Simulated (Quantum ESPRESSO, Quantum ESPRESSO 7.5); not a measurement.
**ordered Ga(1-x)Al(x)N in the cubic cell: a series in the share x of Al**

Aim: how the results for ordered Ga(1-x)Al(x)N in the cubic cell change with the share x of Al.

Calculated with Quantum ESPRESSO 7.5; plane-wave DFT, LDA, GBRV ultrasoft pseudopotentials.

This is a report of a sequence of runs, with most program output left out.

## 1. Set-up

It takes space group F-43m (No. 216, cubic). Conventional cell: a = 4.468 Å, b = 4.468 Å, c = 4.468 Å, α = 90.00°, β = 90.00°, γ = 90.00°. Nearest to Ga lie 4 N at 1.93 Å. Nearest to N lie 4 Ga at 1.93 Å. Farther neighbours and most contacts between anions are not listed.

Set-up: Conventional cubic cells; the three axes and the atoms relax, the angles stay right. pwcond (ikind = 0) gives the complex bands along [001] at three points across. Fixed occupations.

## 2. Variable-cell relaxation, 0

What the set-up leaves free in this member is relaxed.

The input, m0.relax.in:

```
&control
  prefix = 'm0.relax'
  outdir = './out'
  pseudo_dir = './pseudo'
  nstep = 60
  forc_conv_thr = 0.0004
  calculation = 'vc-relax'
/
&system
  ibrav = 0
  nat = 8
  ntyp = 2
  ecutwfc = 50
  ecutrho = 250
  occupations = 'fixed'
/
&electrons
  conv_thr = 1e-10
  mixing_beta = 0.6
  electron_maxstep = 120
/
&ions
/
&cell
  cell_dofree = 'xyz'
  press_conv_thr = 0.3
/
ATOMIC_SPECIES
  Ga  69.7230  ga_lda_v1.4.uspp.F.UPF
  N   14.0070  n_lda_v1.2.uspp.F.UPF
CELL_PARAMETERS angstrom
  4.46810000000000 0.00000000000000 0.00000000000000
  0.00000000000000 4.46810000000000 0.00000000000000
  0.00000000000000 0.00000000000000 4.46810000000000
ATOMIC_POSITIONS crystal
  Ga  0.000000000000 0.000000000000 0.000000000000
  Ga  0.500000000000 0.500000000000 0.000000000000
  Ga  0.500000000000 0.000000000000 0.500000000000
  Ga  0.000000000000 0.500000000000 0.500000000000
  N   0.250000000000 0.250000000000 0.250000000000
  N   0.750000000000 0.750000000000 0.250000000000
  N   0.750000000000 0.250000000000 0.750000000000
  N   0.250000000000 0.750000000000 0.750000000000
K_POINTS automatic
  4 4 4 0 0 0
```

Started as:

```sh
$ OMP_NUM_THREADS=1 mpirun -n 4 pw.x -nk 4 -in m0.relax.in > m0.relax.out
```

It took 81 s on 4 MPI ranks of Arm Neoverse N1, shared host; peak memory 0.44 GiB.

Relaxation path:

```
step  energy less that of the first step (eV)  largest force (eV/Å)  volume (Å³)
   1                                   0.0000                0.0001        89.20
   2                                  -0.0019                0.0000        88.67
   3                                  -0.0019                0.0000        88.69
   4                                  -0.0008                0.0000        88.69
```

```
conventional cell, symmetrised  before  after  change
                         a (Å)   4.468  4.459  -0.2 %
                         b (Å)   4.468  4.459  -0.2 %
                         c (Å)   4.468  4.459  -0.2 %
              volume (Å³/atom)   11.15  11.09  -0.6 %
```

 The last row is no step: it is a fresh SCF in the final cell with a new plane-wave basis, +1 meV from the row before.

Numbers from this step:

```
free energy                    : -23685.6750 eV
valence top, on the run's zero : 11.00 eV
```

## 3. Self-consistent run, 0

The self-consistent run of this member.

The input, m0.scf.in:

```
&control
  prefix = 'm0.scf'
  outdir = './out'
  pseudo_dir = './pseudo'
  calculation = 'scf'
  tprnfor = .true.
/
&system
  ibrav = 0
  nat = 8
  ntyp = 2
  ecutwfc = 40
  ecutrho = 200
  occupations = 'fixed'
  nbnd = 52
/
&electrons
  conv_thr = 1e-09
  mixing_beta = 0.6
  electron_maxstep = 120
/
ATOMIC_SPECIES
  Ga  69.7230  ga_lda_v1.4.uspp.F.UPF
  N   14.0070  n_lda_v1.2.uspp.F.UPF
CELL_PARAMETERS angstrom
  4.45947172200000 0.00000000000000 0.00000000000000
  0.00000000000000 4.45947172200000 0.00000000000000
  0.00000000000000 0.00000000000000 4.45947172200000
ATOMIC_POSITIONS crystal
  Ga  0.000000000000 0.000000000000 0.000000000000
  Ga  0.500000000000 0.500000000000 0.000000000000
  Ga  0.500000000000 0.000000000000 0.500000000000
  Ga  0.000000000000 0.500000000000 0.500000000000
  N   0.249999713900 0.249999713900 0.249999713900
  N   0.750000286100 0.750000286100 0.249999713900
  N   0.750000286100 0.249999713900 0.750000286100
  N   0.249999713900 0.750000286100 0.750000286100
K_POINTS automatic
  6 6 6 0 0 0
```

Started as:

```sh
$ OMP_NUM_THREADS=1 mpirun -n 4 pw.x -nk 4 -in m0.scf.in > m0.scf.out
```

It took 32 s on 4 MPI ranks; peak memory 0.39 GiB; 2.1 min of CPU time.

Numbers from this step:

| Quantity | Value |
| --- | --- |
| free energy | -23685.5226 eV |
| conduction bottom, on the run's zero | 12.95 eV |
| gap by band count | 1.946 eV |

## 4. Complex bands with pwcond.x, 0

pwcond with ikind = 0 solves for the decaying states at each energy.

The input, m0.cbs.in:

```
&inputcond
  outdir = './out'
  prefixl = 'm0.scf'
  band_file = 'm0.cbs'
  ikind = 0
  ewind = 4.0
  epsproj = 1e-05
  nz1 = 7
  energy0 = 5.6
  denergy = -0.2
/
3
  0.00000000 0.00000000 1.00000000
  0.50000000 0.00000000 1.00000000
  0.50000000 0.50000000 1.00000000
34
```

Started as:

```sh
$ OMP_NUM_THREADS=1 mpirun -n 4 pwcond.x -in m0.cbs.in > m0.cbs.out
```

The job ended after 8.6 min (4 MPI ranks; peak memory 0.37 GiB).

K across = (0, 0) in the cell's reciprocal vectors; values within 0.0025 1/Å of each other count once, columns are sorted by size at each energy, a dash where no further value was kept. The Im kz of the slowest decaying states by energy, zero at the highest filled level of the SCF mesh:

```csv
energy (eV),decay 1 (Å⁻¹),decay 2 (Å⁻¹),decay 3 (Å⁻¹)
-1.00,0.386,0.473,0.913
-0.80,0.391,0.487,0.887
-0.60,0.395,0.498,0.861
-0.40,0.397,0.508,0.836
0.00,0.013,0.021,0.396
0.20,0.093,0.208,0.393
0.40,0.123,0.288,0.388
0.60,0.139,0.346,0.383
0.80,0.148,0.376,0.393
1.00,0.15,0.367,0.432
1.20,0.146,0.357,0.465
1.60,0.114,0.331,0.519
1.80,0.078,0.316,0.525
2.00,0.298,0.489,0.536
2.20,0.278,0.451,0.533
2.40,0.254,0.408,0.529
2.60,0.226,0.36,0.524
2.80,0.192,0.303,0.519
3.00,0.147,0.231,0.512
3.40,0.497,0.652,1.08
3.60,0.488,0.66,1.05
3.80,0.478,0.667,1.01
4.00,0.467,0.673,0.975
4.20,0.455,0.678,0.938
4.40,0.442,0.682,0.9
4.60,0.427,0.685,0.861
5.00,0.166,0.394,0.689
5.20,0.198,0.374,0.69
5.40,0.221,0.352,0.684
5.60,0.238,0.327,0.632
```

K across = (1/2, 0) in the cell's reciprocal vectors; values within 0.0025 1/Å of each other count once, columns are sorted by size at each energy, a dash where no further value was kept. The Im kz of the slowest decaying states by energy, zero at the highest filled level of the SCF mesh:

```csv
energy (eV),decay 1 (Å⁻¹),decay 2 (Å⁻¹),decay 3 (Å⁻¹)
-1.00,0.281,1.01,1.69
-0.80,0.18,0.319,0.98
-0.60,0.266,0.35,0.95
-0.40,0.327,0.375,0.921
0.00,0.413,0.867,1.55
0.20,0.43,0.446,0.841
0.40,0.443,0.474,0.818
0.60,0.453,0.498,0.796
0.80,0.461,0.518,0.776
1.00,0.467,0.535,0.758
1.20,0.471,0.55,0.741
1.60,0.474,0.572,0.71
1.80,0.473,0.58,0.697
2.00,0.469,0.587,0.684
2.20,0.463,0.592,0.672
2.40,0.456,0.596,0.661
2.60,0.445,0.598,0.651
2.80,0.433,0.6,0.641
3.00,0.417,0.6,0.631
3.40,0.378,0.599,0.613
3.60,0.353,0.597,0.603
3.80,0.323,0.594,0.991
4.00,0.286,0.584,0.591
4.20,0.241,0.574,0.587
4.40,0.18,0.564,0.582
4.60,0.066,0.552,0.578
5.00,0.527,0.567,0.714
5.20,0.513,0.561,0.652
5.40,0.498,0.555,0.583
5.60,0.481,0.503,0.549
```

K across = (1/2, 1/2) in the cell's reciprocal vectors; values within 0.0025 1/Å of each other count once, columns are sorted by size at each energy, a dash where no further value was kept. The Im kz of the slowest decaying states by energy, zero at the highest filled level of the SCF mesh:

| energy (eV) | decay 1 (Å⁻¹) | decay 2 (Å⁻¹) | decay 3 (Å⁻¹) |
| --- | --- | --- | --- |
| -1.00 | 0.047 | 0.05 | 0.235 |
| -0.60 | 0.196 | 0.721 | - |
| -0.40 | 0.234 | 0.791 | - |
| 0.00 | 0.288 | 0.874 | 1.41 |
| 0.20 | 0.308 | 0.9 | 1.38 |
| 0.60 | 0.34 | 0.936 | - |
| 0.80 | 0.353 | 0.949 | 1.29 |
| 1.20 | 0.371 | 0.966 | 1.24 |
| 1.60 | 0.381 | 0.975 | 1.18 |
| 1.80 | 0.384 | 0.977 | 1.16 |
| 2.20 | 0.384 | 0.978 | 1.10 |
| 2.40 | 0.381 | 0.977 | 1.08 |
| 2.80 | 0.369 | 0.971 | 1.02 |
| 3.00 | 0.36 | 0.968 | 0.999 |
| 3.40 | 0.333 | 0.946 | - |
| 3.80 | 0.294 | 0.893 | 0.945 |
| 4.00 | 0.268 | 0.866 | 0.938 |
| 4.40 | 0.191 | 0.81 | - |
| 4.60 | 0.127 | 0.782 | - |
| 5.00 | 0.724 | 0.892 | 2.12 |
| 5.20 | 0.693 | 0.881 | 2.12 |
| 5.60 | 0.629 | 0.857 | 2.11 |

## 5. Relaxing cell and ions, 0.25

System of this step: Ga(1-x)Al(x)N, x = 1/4, cubic cell. It takes space group P-43m (No. 215, cubic). The conventional cell has a = 4.431 Å, b = 4.431 Å, c = 4.431 Å, α = 90.00°, β = 90.00°, γ = 90.00°. Al has 4 N at 1.92 Å nearest. Nearest to Ga lie 4 N at 1.92 Å. N has 1 Al at 1.92 Å and 3 Ga at 1.92 Å nearest. Farther neighbours and most contacts between anions are not listed.

The input, m1.relax.in:

```
&control
  prefix = 'm1.relax'
  outdir = './out'
  pseudo_dir = './pseudo'
  nstep = 60
  forc_conv_thr = 0.0004
  calculation = 'vc-relax'
/
&system
  ibrav = 0
  nat = 8
  ntyp = 3
  ecutwfc = 50
  ecutrho = 250
  occupations = 'fixed'
/
&electrons
  conv_thr = 1e-10
  mixing_beta = 0.6
  electron_maxstep = 120
/
&ions
/
&cell
  cell_dofree = 'xyz'
  press_conv_thr = 0.3
/
ATOMIC_SPECIES
  Al  26.9815  al_lda_v1.uspp.F.UPF
  Ga  69.7230  ga_lda_v1.4.uspp.F.UPF
  N   14.0070  n_lda_v1.2.uspp.F.UPF
CELL_PARAMETERS angstrom
  4.43127500000000 0.00000000000000 0.00000000000000
  0.00000000000000 4.43127500000000 0.00000000000000
  0.00000000000000 0.00000000000000 4.43127500000000
ATOMIC_POSITIONS crystal
  Al  0.000000000000 0.000000000000 0.000000000000
  Ga  0.500000000000 0.500000000000 0.000000000000
  Ga  0.500000000000 0.000000000000 0.500000000000
  Ga  0.000000000000 0.500000000000 0.500000000000
  N   0.250000000000 0.250000000000 0.250000000000
  N   0.750000000000 0.750000000000 0.250000000000
  N   0.750000000000 0.250000000000 0.750000000000
  N   0.250000000000 0.750000000000 0.750000000000
K_POINTS automatic
  4 4 4 0 0 0
```

Started as:

```sh
$ OMP_NUM_THREADS=1 mpirun -n 4 pw.x -nk 4 -in m1.relax.in > m1.relax.out
```

Wall time 89 s (4 MPI ranks); peak memory 0.44 GiB; 5.9 min of CPU time.

Step by step:

```
step  energy less that of the first step (eV)  largest force (eV/Å)  volume (Å³)
   1                                   0.0000                0.9198        87.01
   2                                  -0.0526                0.4627        87.15
   3                                  -0.0698                0.0281        86.96
   4                                  -0.0698                0.0010        87.03
   5                                  -0.0704                0.0010        87.03
```

```
conventional cell, symmetrised  before  after  change
                         a (Å)   4.431  4.432  +0.0 %
                         b (Å)   4.431  4.432  +0.0 %
                         c (Å)   4.431  4.432  +0.0 %
              volume (Å³/atom)   10.88  10.88  +0.0 %
```

The atoms that moved most (Å, as changes of fractional coordinates times the final cell):

| atom | dx | dy | dz | length |
| --- | --- | --- | --- | --- |
| N7 | 0.021 | -0.021 | 0.021 | 0.037 |
| N8 | -0.021 | 0.021 | 0.021 | 0.037 |
| N6 | 0.021 | 0.021 | -0.021 | 0.037 |
| N5 | -0.021 | -0.021 | -0.021 | 0.037 |

 The last row is no step: it is a fresh SCF in the final cell with a new plane-wave basis, -1 meV from the row before.

This step gave:

```
free energy                    : -18131.8724 eV
valence top, on the run's zero : 9.971 eV
```

## 6. Self-consistent run, 0.25

The input, m1.scf.in:

```
&control
  prefix = 'm1.scf'
  outdir = './out'
  pseudo_dir = './pseudo'
  calculation = 'scf'
  tprnfor = .true.
/
&system
  ibrav = 0
  nat = 8
  ntyp = 3
  ecutwfc = 40
  ecutrho = 200
  occupations = 'fixed'
  nbnd = 44
/
&electrons
  conv_thr = 1e-09
  mixing_beta = 0.6
  electron_maxstep = 120
/
ATOMIC_SPECIES
  Al  26.9815  al_lda_v1.uspp.F.UPF
  Ga  69.7230  ga_lda_v1.4.uspp.F.UPF
  N   14.0070  n_lda_v1.2.uspp.F.UPF
CELL_PARAMETERS angstrom
  4.43150415700000 0.00000000000000 0.00000000000000
  0.00000000000000 4.43150415700000 0.00000000000000
  0.00000000000000 0.00000000000000 4.43150415700000
ATOMIC_POSITIONS crystal
  Al  0.000000000000 0.000000000000 0.000000000000
  Ga  0.500000000000 0.500000000000 0.000000000000
  Ga  0.500000000000 0.000000000000 0.500000000000
  Ga  0.000000000000 0.500000000000 0.500000000000
  N   0.245149989000 0.245149989000 0.245149989000
  N   0.754850011000 0.754850011000 0.245149989000
  N   0.754850011000 0.245149989000 0.754850011000
  N   0.245149989000 0.754850011000 0.754850011000
K_POINTS automatic
  6 6 6 0 0 0
```

Started as:

```sh
$ OMP_NUM_THREADS=1 mpirun -n 4 pw.x -nk 4 -in m1.scf.in > m1.scf.out
```

The job ended after 23 s (4 MPI ranks; peak memory 0.36 GiB; 94 s of CPU time).

Read from the output:

```
free energy                          : -18131.7549 eV
conduction bottom, on the run's zero : 12.50 eV
gap by band count                    : 2.531 eV
```

## 7. Complex band structure, 0.25

The input, m1.cbs.in:

```
&inputcond
  outdir = './out'
  prefixl = 'm1.scf'
  band_file = 'm1.cbs'
  ikind = 0
  ewind = 4.0
  epsproj = 1e-05
  nz1 = 7
  energy0 = 5.6
  denergy = -0.2
/
3
  0.00000000 0.00000000 1.00000000
  0.50000000 0.00000000 1.00000000
  0.50000000 0.50000000 1.00000000
34
```

Started as:

```sh
$ OMP_NUM_THREADS=1 mpirun -n 4 pwcond.x -in m1.cbs.in > m1.cbs.out
```

The job ended after 7.4 min (4 MPI ranks; peak memory 0.36 GiB).

K across = (0, 0) in the cell's reciprocal vectors; values within 0.0025 1/Å of each other count once, columns are sorted by size at each energy, a dash where no further value was kept. The Im kz of the slowest decaying states by energy, zero at the highest filled level of the SCF mesh:

```csv
energy (eV),decay 1 (Å⁻¹),decay 2 (Å⁻¹),decay 3 (Å⁻¹)
-1.00,0.366,0.413,0.482
-0.80,0.373,0.429,0.5
-0.60,0.377,0.443,0.516
-0.40,0.379,0.454,0.529
-0.20,0.377,0.464,0.541
0.00,0.017,0.021,0.026
0.20,0.107,0.243,0.357
0.40,0.143,0.342,0.485
0.60,0.166,0.371,0.489
0.80,0.181,0.392,0.493
1.00,0.19,0.409,0.495
1.20,0.194,0.403,0.441
1.40,0.193,0.373,0.491
1.60,0.187,0.355,0.497
1.80,0.175,0.337,0.496
2.00,0.158,0.318,0.475
2.20,0.131,0.297,0.44
2.40,0.086,0.274,0.401
2.60,0.247,0.358,0.483
2.80,0.216,0.309,0.478
3.00,0.176,0.25,0.472
3.20,0.122,0.171,0.465
3.40,0.457,0.551,0.677
3.60,0.448,0.544,0.685
3.80,0.438,0.535,0.693
4.00,0.427,0.525,0.7
4.20,0.415,0.514,0.706
4.40,0.402,0.502,0.711
4.60,0.387,0.488,0.715
4.80,0.371,0.472,0.718
5.00,0.049,0.353,0.454
5.20,0.121,0.333,0.434
5.40,0.167,0.31,0.41
5.60,0.198,0.284,0.381
```

## 8. Relaxing cell and ions, 0.5

System of this step: Ga(1-x)Al(x)N, x = 2/4, cubic cell. It takes space group P-4m2 (No. 115, tetragonal). Conventional cell: a = 3.107 Å, b = 3.107 Å, c = 4.394 Å, α = 90.00°, β = 90.00°, γ = 90.00°. Al has 4 N at 1.90 Å nearest. Nearest to Ga lie 4 N at 1.90 Å. Nearest to N lie 2 Al at 1.90 Å and 2 Ga at 1.90 Å. Farther neighbours and most contacts between anions are not listed.

The input, m2.relax.in:

```
&control
  prefix = 'm2.relax'
  outdir = './out'
  pseudo_dir = './pseudo'
  nstep = 60
  forc_conv_thr = 0.0004
  calculation = 'vc-relax'
/
&system
  ibrav = 0
  nat = 8
  ntyp = 3
  ecutwfc = 50
  ecutrho = 250
  occupations = 'fixed'
/
&electrons
  conv_thr = 1e-10
  mixing_beta = 0.6
  electron_maxstep = 120
/
&ions
/
&cell
  cell_dofree = 'xyz'
  press_conv_thr = 0.3
/
ATOMIC_SPECIES
  Al  26.9815  al_lda_v1.uspp.F.UPF
  Ga  69.7230  ga_lda_v1.4.uspp.F.UPF
  N   14.0070  n_lda_v1.2.uspp.F.UPF
CELL_PARAMETERS angstrom
  4.39445000000000 0.00000000000000 0.00000000000000
  0.00000000000000 4.39445000000000 0.00000000000000
  0.00000000000000 0.00000000000000 4.39445000000000
ATOMIC_POSITIONS crystal
  Al  0.000000000000 0.000000000000 0.000000000000
  Ga  0.500000000000 0.500000000000 0.000000000000
  Al  0.500000000000 0.000000000000 0.500000000000
  Ga  0.000000000000 0.500000000000 0.500000000000
  N   0.250000000000 0.250000000000 0.250000000000
  N   0.750000000000 0.750000000000 0.250000000000
  N   0.750000000000 0.250000000000 0.750000000000
  N   0.250000000000 0.750000000000 0.750000000000
K_POINTS automatic
  4 4 4 0 0 0
```

Started as:

```sh
$ OMP_NUM_THREADS=1 mpirun -n 4 pw.x -nk 4 -in m2.relax.in > m2.relax.out
```

Run time: 2.6 min. Hardware: 4 MPI ranks; peak memory 0.44 GiB.

The steps of the relaxation:

```csv
step,energy less that of the first step (eV),largest force (eV/Å),volume (Å³)
1,0.0000,1.1438,84.86
2,-0.0811,0.5141,85.61
3,-0.1021,0.0063,85.35
4,-0.1022,0.0005,85.38
5,-0.1023,0.0018,85.39
6,-0.1024,0.0017,85.39
7,-0.1024,0.0005,85.39
8,-0.1033,0.0004,85.39
```

```
     cell as run  before  after  change
           a (Å)   4.394  4.410  +0.4 %
           b (Å)   4.394  4.390  -0.1 %
           c (Å)   4.394  4.410  +0.4 %
volume (Å³/atom)   10.61  10.67  +0.6 %
```

The atoms that moved most (Å, as changes of fractional coordinates times the final cell):

```
atom     dx      dy     dz  length
  N8  0.000   0.044  0.000   0.044
  N6  0.000   0.044  0.000   0.044
  N7  0.000  -0.044  0.000   0.044
  N5  0.000  -0.044  0.000   0.044
```

The relaxed structure:

```cif
data_structure
_symmetry_space_group_name_H-M 'P 1'
_symmetry_Int_Tables_number 1
_cell_length_a 4.4102
_cell_length_b 4.3900
_cell_length_c 4.4102
_cell_angle_alpha 90.000
_cell_angle_beta 90.000
_cell_angle_gamma 90.000
_cell_volume 85.39
loop_
_atom_site_label
_atom_site_type_symbol
_atom_site_fract_x
_atom_site_fract_y
_atom_site_fract_z
_atom_site_occupancy
Al1 Al 0.00000 0.00000 0.00000 1
Ga2 Ga 0.50000 0.50000 0.00000 1
Al3 Al 0.50000 0.00000 0.50000 1
Ga4 Ga 0.00000 0.50000 0.50000 1
N5 N 0.25000 0.24002 0.25000 1
N6 N 0.75000 0.75998 0.25000 1
N7 N 0.75000 0.24002 0.75000 1
N8 N 0.25000 0.75998 0.75000 1
```

 The last row is no step: it is a fresh SCF in the final cell with a new plane-wave basis, -1 meV from the row before.

This step gave:

* free energy: -12578.0802 eV
* valence top, on the run's zero: 9.008 eV

## 9. Self-consistent run, 0.5

The input, m2.scf.in:

```
&control
  prefix = 'm2.scf'
  outdir = './out'
  pseudo_dir = './pseudo'
  calculation = 'scf'
  tprnfor = .true.
/
&system
  ibrav = 0
  nat = 8
  ntyp = 3
  ecutwfc = 40
  ecutrho = 200
  occupations = 'fixed'
  nbnd = 36
/
&electrons
  conv_thr = 1e-09
  mixing_beta = 0.6
  electron_maxstep = 120
/
ATOMIC_SPECIES
  Al  26.9815  al_lda_v1.uspp.F.UPF
  Ga  69.7230  ga_lda_v1.4.uspp.F.UPF
  N   14.0070  n_lda_v1.2.uspp.F.UPF
CELL_PARAMETERS angstrom
  4.41024173600000 0.00000000000000 0.00000000000000
  0.00000000000000 4.38997618800000 0.00000000000000
  0.00000000000000 0.00000000000000 4.41024173600000
ATOMIC_POSITIONS crystal
  Al  0.000000000000 0.000000000000 0.000000000000
  Ga  0.500000000000 0.500000000000 0.000000000000
  Al  0.500000000000 0.000000000000 0.500000000000
  Ga  0.000000000000 0.500000000000 0.500000000000
  N   0.249999716100 0.240016577700 0.249999716100
  N   0.750000283900 0.759983422300 0.249999716100
  N   0.750000283900 0.240016577700 0.750000283900
  N   0.249999716100 0.759983422300 0.750000283900
K_POINTS automatic
  6 6 6 0 0 0
```

Started as:

```sh
$ OMP_NUM_THREADS=1 mpirun -n 4 pw.x -nk 4 -in m2.scf.in > m2.scf.out
```

Run time: 35 s. Hardware: 4 MPI ranks; peak memory 0.37 GiB; 2.3 min of CPU time.

Read from the output:

```
free energy                          : -12577.9983 eV
conduction bottom, on the run's zero : 12.03 eV
gap by band count                    : 3.018 eV
```

[end of part 1 of 2]

[Logs are printed without paths, hosts, clocks, repeated set-up lines and the standing remarks that a program may print on its own settings, such as how far it seeks lower states.]

[Hosts, paths, dates, database ids (printed as entryN), source tags and the programs' standing remarks are cut or masked in the printed files.]

[Maps of the electrostatic potential energy from the unnamed code leave out the sawtooth potential of an applied field or a dipole correction, so their vacuum need not be flat; planar profiles and work functions include it.]
